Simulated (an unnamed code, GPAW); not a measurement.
# In2S2 monolayer: converging a work function

Aim: the settings at which the work function of In2S2 monolayer stops moving. Where a layer proves gapped, the work function hangs on where the smearing puts the Fermi level, and the band edges take its place.

Main program and level: GPAW 26.7.0 and the unnamed code; unnamed-code plane waves; layer without images along its normal, relaxation of atoms and in-plane cell, in the first sound run; inputs show where later runs differ.

Most raw output is cut from this account.

### Step 1. The starting structure

The cell holds 4 atoms: 2 S and 2 In. Its edges and angles: a = 3.900 Å, b = 3.900 Å, c = 19.013 Å, α = 90.0°, β = 90.0°, γ = 120.0°. Vacuum lies along c.

### Step 2. Relaxation

The atoms are relaxed first, since the surface dipole, and with it the work function, follows the positions of the outer layers.

The input, input.yaml:

```yaml
crystal:
  lattice:
    - [3.9, 0.0, 0.0]
    - [-1.95, 3.3774990748, 0.0]
    - [0.0, 0.0, 19.0125560965]
  atoms:
    - { symbol: S, position: [0.3333333333, 0.6666666667, 0.3681777434] }
    - { symbol: In, position: [0.0, 0.0, 0.4253125149] }
    - { symbol: In, position: [0.0, 0.0, 0.5746874851] }
    - { symbol: S, position: [0.3333333333, 0.6666666667, 0.6318222566] }
  periodic: [true, true, false]
kpoints:
  mp_grid: { grid: [9, 9, 1] }
hamiltonian:
  xc: pbe
scf:
  occupations: { method: fermi_dirac, width: 0.05 }
relax:
  f_tol: 0.01
  max_steps: 90
  cell: {}
```

The run is started by

```sh
dft run input.yaml --threads 2 --pin off --max-ram 4096MiB --backend cpu --events-out ev --progress --plain --runs-dir out
```

Elapsed: 26 s, on 2 threads of Intel Xeon Platinum 8559C (Emerald Rapids), shared host; peak memory 0.64 GiB; 50 s of CPU time.

Step by step:

```csv
step,energy less that of the first step (eV),largest force component (eV/Å),volume (Å³)
1,0.0000,0.7237,445.55
2,-0.0586,0.3962,446.05
3,-0.0721,0.0870,449.37
4,-0.0731,0.0114,450.22
5,-0.0732,0.0007,450.66
6*,-0.0734,0.0007,450.66
```

Relaxation steps marked * repeat the geometry before them on a plane-wave basis chosen anew for their cell, so energy and pressure can jump there.

Forces are held to the 12 operations that the run works with; a distortion that breaks them can't arise in this run.

```csv
cell as run,before,after,change
a (Å),3.900,3.922,+0.6 %
b (Å),3.900,3.922,+0.6 %
```

The atoms that moved most (Å, along periodic axes as changes of fractional coordinates times the final cell, across vacuum about the mean position):

```csv
atom,dx,dy,dz,length
S4,0.000,0.000,0.083,0.083
S1,0.000,0.000,-0.083,0.083
In3,0.000,0.000,-0.007,0.007
In2,0.000,0.000,0.007,0.007
```

The relaxed structure:

```xyz
4
Lattice="3.9223 0.0000 0.0000 -1.9611 3.3968 0.0000 0.0000 0.0000 33.8251" Properties=species:S:1:pos:R:3
S     0.0000    2.2645    6.9172
In    0.0000    0.0000    8.0929
In    0.0000    0.0000   10.9197
S     0.0000    2.2645   12.0954
```

Numbers from this step:

```
free energy         : -13001.9445 eV
gap by band count   : 1.651 eV
symmetry operations : 12
```

The relaxation lowered the energy of the cell by 0.0734 eV.

### Step 3. The slab's potential

The work function is the vacuum plateau of the electrostatic potential less the Fermi level; a dipole layer lets the two faces have plateaus of their own.

This step: GPAW, PAW setups; slab in vacuum (GPAW 26.7.0).

The cell differs from the one that the last finished run ended in (c 33.825 → 19.178 Å).

The input, run.py:

```python
import json
import numpy as np
from ase import Atoms
from gpaw import GPAW, PW

slab = Atoms(
    ['S', 'In', 'In', 'S'],
    positions=[
        [-0.00000, 2.26453, 7.00000],
        [0.00000, -0.00000, 8.17573],
        [0.00000, -0.00000, 11.00250],
        [-0.00000, 2.26453, 12.17824]],
    cell=[[3.92228, 0.0, 0.0], [-1.96114, 3.39679, 0.0], [0.0, 0.0, 19.1782]],
    pbc=[True, True, False])

slab.calc = GPAW(mode=PW(400), xc='PBE', kpts={'size': (9, 9, 1), 'gamma': True},
                 occupations={'name': 'fermi-dirac', 'width': 0.05}, nbands='140%',
                 convergence={'density': 1e-05}, maxiter=200,
                 poissonsolver={'dipolelayer': 'xy'},
                 symmetry={'tolerance': 1e-3}, txt='slab.txt')
result = {}
energy = slab.get_potential_energy()
fermi = slab.calc.get_fermi_level()
v = slab.calc.get_electrostatic_potential().mean((0, 1)) - fermi
n = slab.calc.get_pseudo_density().mean((0, 1))
L = slab.cell[2, 2]
z = np.arange(len(v)) * L / len(v)
low, high = slab.positions[:, 2].min(), slab.positions[:, 2].max()
below, above = np.interp([low - 4.8, high + 4.8], z, v)
slopes = [np.interp(x, z, np.gradient(v, z)) for x in (low - 4.8, high + 4.8)]
eps = np.array([[slab.calc.get_eigenvalues(k, s) for k in range(len(slab.calc.get_ibz_k_points()))]
                for s in range(slab.calc.get_number_of_spins())]) - fermi
top, bottom = eps[eps < 0].max(), eps[eps > 0].min()
dipole = slab.get_dipole_moment()[2]
print(f'energy {energy:.4f} eV, Fermi level {fermi:.4f} eV, dipole {dipole:.5f} e A')
print(f'potential 4.8 A off the faces, from the Fermi level: lower {below:.4f} eV, upper {above:.4f} eV')
print(f'slope of the potential there: lower {slopes[0]:.5f}, upper {slopes[1]:.5f} eV/A')
print(f'nearest levels on the mesh: {top:.4f} and {bottom:.4f} eV')
print('magnetic moment', round(slab.get_magnetic_moment(), 3))
result.update(energy=energy, fermi=fermi, dipole=dipole, below=below, above=above, slopes=slopes, edges=[top, bottom],
              z=z.tolist(), v=v.tolist(), n=n.tolist(), positions=slab.positions.tolist(),
              forces=slab.get_forces(apply_constraint=False).tolist(), moments=slab.get_magnetic_moments().tolist())
json.dump(result, open('result.json', 'w'))
```

The run is started by

```sh
OMP_NUM_THREADS=1 OPENBLAS_NUM_THREADS=2 python run.py
```

This step gave:

| Item | Value |
| --- | --- |
| dipole along the normal | 5.24e-4 e·Å |
| levels nearest the Fermi level on the mesh | -0.8898, 0.7537 eV from the Fermi level |
| upper work function | 5.453 eV |
| lower work function | 5.459 eV |
| upper ionisation energy | 6.343 eV |

Table of electrostatic potential energy of an electron (without an applied field's), less the Fermi level, planar mean by z:

```csv
z (Å),"electrostatic potential energy of an electron (without an applied field's), less the Fermi level, planar mean (eV)"
0.0,5.46
0.5,5.46
1.0,5.46
1.5,5.46
2.0,5.46
2.5,5.46
3.0,5.46
3.5,5.46
4.0,5.45
4.5,5.44
5.0,5.38
5.5,5.11
6.0,3.82
6.5,-1.67
7.0,-12.2
7.5,-7.88
8.0,-12.6
8.5,-9.25
9.0,-0.593
9.5,2.19
10.0,0.958
10.5,-5.54
11.0,-13.5
11.5,-8.46
12.0,-11.3
12.5,-5.83
13.0,2.65
13.5,4.84
14.0,5.32
14.5,5.42
15.0,5.45
15.5,5.45
16.0,5.45
16.5,5.45
17.0,5.45
17.5,5.45
18.0,5.45
18.5,5.45
19.0,5.45
```

Pseudo valence density, planar mean against z:

z (Å), pseudo valence density, planar mean (e/Å³) and a bar:
```
     0.00       0.00 
     0.64       0.00 
     1.28       0.00 
     1.92       0.00 
     2.56       0.00 
     3.20       0.00 
     3.84       0.00 
     4.47       0.00 
     5.33       0.01 
     5.97       0.08 ##
     6.61       0.28 ########
     7.25       0.38 ###########
     7.88       0.75 ######################
     8.52       0.55 ################
     9.16       0.11 ###
     9.80       0.09 ###
    10.44       0.29 ########
    11.08       1.03 ##############################
    11.72       0.44 #############
    12.36       0.29 #########
    13.00       0.13 ####
    13.64       0.02 #
    14.49       0.00 
    15.13       0.00 
    15.77       0.00 
    16.41       0.00 
    17.05       0.00 
    17.69       0.00 
    18.33       0.00 
    18.97       0.00
```

The layer is gapped, so the Fermi level lies somewhere inside the gap, set by smearing and numerics, and these work functions are no property of the material; the band edges below the vacuum level are. The potential is flat to 1.7e-4 eV/Å where it is read, so the vacuum is wide enough. The geometry is the other program's minimum; here the largest force on a free atom is 0.020 eV/Å.

### Step 4. Cutoff 200

The cutoff limits how sharply the smooth valence waves can vary, which tells mostly near the atoms.

run.py, as its differences from that of step 3:

```diff
@@ -15,3 +15,3 @@
 
-slab.calc = GPAW(mode=PW(400), xc='PBE', kpts={'size': (9, 9, 1), 'gamma': True},
+slab.calc = GPAW(mode=PW(200), xc='PBE', kpts={'size': (9, 9, 1), 'gamma': True},
                  occupations={'name': 'fermi-dirac', 'width': 0.05}, nbands='140%',
```

The run finished. A setting was moved off its sound value on purpose, so it serves as a test and not as the result.

The fault put into the input: a cutoff under that of the base run: the energy of the cell lies 2.1 eV from the base value, and the gap on the mesh is 1.63 eV against 1.64 (ecut = 200).

Side by side:

```csv
quantity,this run,sound run,difference
upper work function (eV),5.4729,5.4527,0.0202
lower work function (eV),5.4791,5.4589,0.0202
upper ionisation energy (eV),6.3563,6.3425,0.0137
```

### Step 5. Cutoff 300

run.py, as its differences from that of step 4:

```diff
@@ -15,3 +15,3 @@
 
-slab.calc = GPAW(mode=PW(200), xc='PBE', kpts={'size': (9, 9, 1), 'gamma': True},
+slab.calc = GPAW(mode=PW(300), xc='PBE', kpts={'size': (9, 9, 1), 'gamma': True},
                  occupations={'name': 'fermi-dirac', 'width': 0.05}, nbands='140%',
```

The run finished. A setting was moved off its sound value on purpose, so it serves as a test and not as the result.

The fault put into the input: a cutoff under that of the base run: the energy of the cell lies 0.76 eV from the base value, and the gap on the mesh is 1.63 eV against 1.64 (ecut = 300).

The two runs compared:

```csv
quantity,this run,sound run,difference
upper work function (eV),5.4562,5.4527,0.00348
lower work function (eV),5.4624,5.4589,0.00348
upper ionisation energy (eV),6.3415,6.3425,-0.00109
```

### Step 6. Cutoff 700: ecut = 700

run.py, as its differences from that of step 5:

```diff
@@ -15,3 +15,3 @@
 
-slab.calc = GPAW(mode=PW(300), xc='PBE', kpts={'size': (9, 9, 1), 'gamma': True},
+slab.calc = GPAW(mode=PW(700), xc='PBE', kpts={'size': (9, 9, 1), 'gamma': True},
                  occupations={'name': 'fermi-dirac', 'width': 0.05}, nbands='140%',
```

Numbers from this step:

* dipole along the normal: 5.23e-4 e·Å
* levels nearest the Fermi level on the mesh: -0.8913, 0.7546 eV from the Fermi level
* upper work function: 5.449 eV
* lower work function: 5.455 eV
* upper ionisation energy: 6.341 eV

The electrostatic potential energy of an electron (without an applied field's), less the Fermi level, planar mean oscillates, so the rows of the table below give means over windows of 1 Å about each position, cut where the curve ends. Its maxima inside the range that stand out by 2 % of the span (Å: eV): 7.5: -7.76, 9.6: 2.26, 11.7: -7.77. Its minima: 7.0: -12.5, 8.2: -13.6, 11.0: -13.6, 12.1: -12.5.

Table of electrostatic potential energy of an electron (without an applied field's), less the Fermi level, planar mean by z; means over each step:

```csv
z (Å),"electrostatic potential energy of an electron (without an applied field's), less the Fermi level, planar mean (eV)"
0,5.45
1,5.46
2,5.46
3,5.46
4,5.45
5,5.35
6,3.13
7,-8.87
8,-11.0
9,-1.63
10,0.0829
11,-10.9
12,-9.64
13,1.58
14,5.26
15,5.44
16,5.45
17,5.45
18,5.45
19,5.45
```

Table of pseudo valence density, planar mean by z:

z (Å), pseudo valence density, planar mean (e/Å³) and a bar:
```
        3       0.00 
        4       0.00 
        5       0.00 
        6       0.08 ##
        7       0.30 #########
        8       0.92 ###########################
        9       0.16 #####
       10       0.11 ###
       11       1.03 ##############################
       12       0.36 ##########
       13       0.14 ####
       14       0.01 
       15       0.00 
       16       0.00
```

The highest filled level lies 0.891 eV under the Fermi level, so the ionisation energy from the upper face is 5.449 + 0.891 = 6.341 eV, against 6.343 eV in the base run.

### Step 7. K mesh 3×3

The mesh in the plane samples the bands: a metal's Fermi level needs it dense, and band edges must lie on it.

run.py, as its differences from that of step 6:

```diff
@@ -15,3 +15,3 @@
 
-slab.calc = GPAW(mode=PW(700), xc='PBE', kpts={'size': (9, 9, 1), 'gamma': True},
+slab.calc = GPAW(mode=PW(400), xc='PBE', kpts={'size': (3, 3, 1), 'gamma': True},
                  occupations={'name': 'fermi-dirac', 'width': 0.05}, nbands='140%',
```

The run finished with changed settings (kpts = [3, 3]); it serves as a test.

The two runs compared:

```csv
quantity,this run,sound run,difference
upper work function (eV),5.5064,5.4527,0.0536
lower work function (eV),5.5126,5.4589,0.0536
upper ionisation energy (eV),6.3669,6.3425,0.0244
```

The two runs differ clearly in the upper work function: 5.51 eV against 5.45 eV.

### Step 8. K mesh 5×5

run.py, as its differences from that of step 7:

```diff
@@ -15,3 +15,3 @@
 
-slab.calc = GPAW(mode=PW(400), xc='PBE', kpts={'size': (3, 3, 1), 'gamma': True},
+slab.calc = GPAW(mode=PW(400), xc='PBE', kpts={'size': (5, 5, 1), 'gamma': True},
                  occupations={'name': 'fermi-dirac', 'width': 0.05}, nbands='140%',
```

The run finished with changed settings (kpts = [5, 5]); it serves as a test.

The two runs compared:

```csv
quantity,this run,sound run,difference
upper work function (eV),5.4751,5.4527,0.0224
lower work function (eV),5.4813,5.4589,0.0224
upper ionisation energy (eV),6.3463,6.3425,0.00379
```

### Step 9. K mesh 14×14: kpts = [14, 14]

run.py, as its differences from that of step 8:

```diff
@@ -15,3 +15,3 @@
 
-slab.calc = GPAW(mode=PW(400), xc='PBE', kpts={'size': (5, 5, 1), 'gamma': True},
+slab.calc = GPAW(mode=PW(400), xc='PBE', kpts={'size': (14, 14, 1), 'gamma': True},
                  occupations={'name': 'fermi-dirac', 'width': 0.05}, nbands='140%',
```

Numbers from this step:

| Property | Result |
| --- | --- |
| dipole along the normal | 5.24e-4 e·Å |
| levels nearest the Fermi level on the mesh | -0.9112, 0.7328 eV from the Fermi level |
| upper work function | 5.432 eV |
| lower work function | 5.438 eV |
| upper ionisation energy | 6.343 eV |

The electrostatic potential energy of an electron (without an applied field's), less the Fermi level, planar mean by z:

```csv
z (Å),"electrostatic potential energy of an electron (without an applied field's), less the Fermi level, planar mean (eV)"
0.0,5.44
0.5,5.44
1.0,5.44
1.5,5.44
2.0,5.44
2.5,5.44
3.0,5.44
3.5,5.44
4.0,5.43
4.5,5.42
5.0,5.36
5.5,5.09
6.0,3.80
6.5,-1.69
7.0,-12.2
7.5,-7.90
8.0,-12.7
8.5,-9.27
9.0,-0.614
9.5,2.17
10.0,0.937
10.5,-5.56
11.0,-13.5
11.5,-8.48
12.0,-11.3
12.5,-5.85
13.0,2.63
13.5,4.82
14.0,5.30
14.5,5.40
15.0,5.43
15.5,5.43
16.0,5.43
16.5,5.43
17.0,5.43
17.5,5.43
18.0,5.43
18.5,5.43
19.0,5.43
```

The highest filled level lies 0.911 eV under the Fermi level, so the ionisation energy from the upper face is 5.432 + 0.911 = 6.343 eV, against 6.343 eV in the base run.

[end of part 1 of 2]

[Logs are printed without paths, hosts, clocks, repeated set-up lines and the standing remarks that a program may print on its own settings, such as how far it seeks lower states.]

[Hosts, paths, dates, database ids (printed as entryN), source tags and the programs' standing remarks are cut or masked in the printed files.]
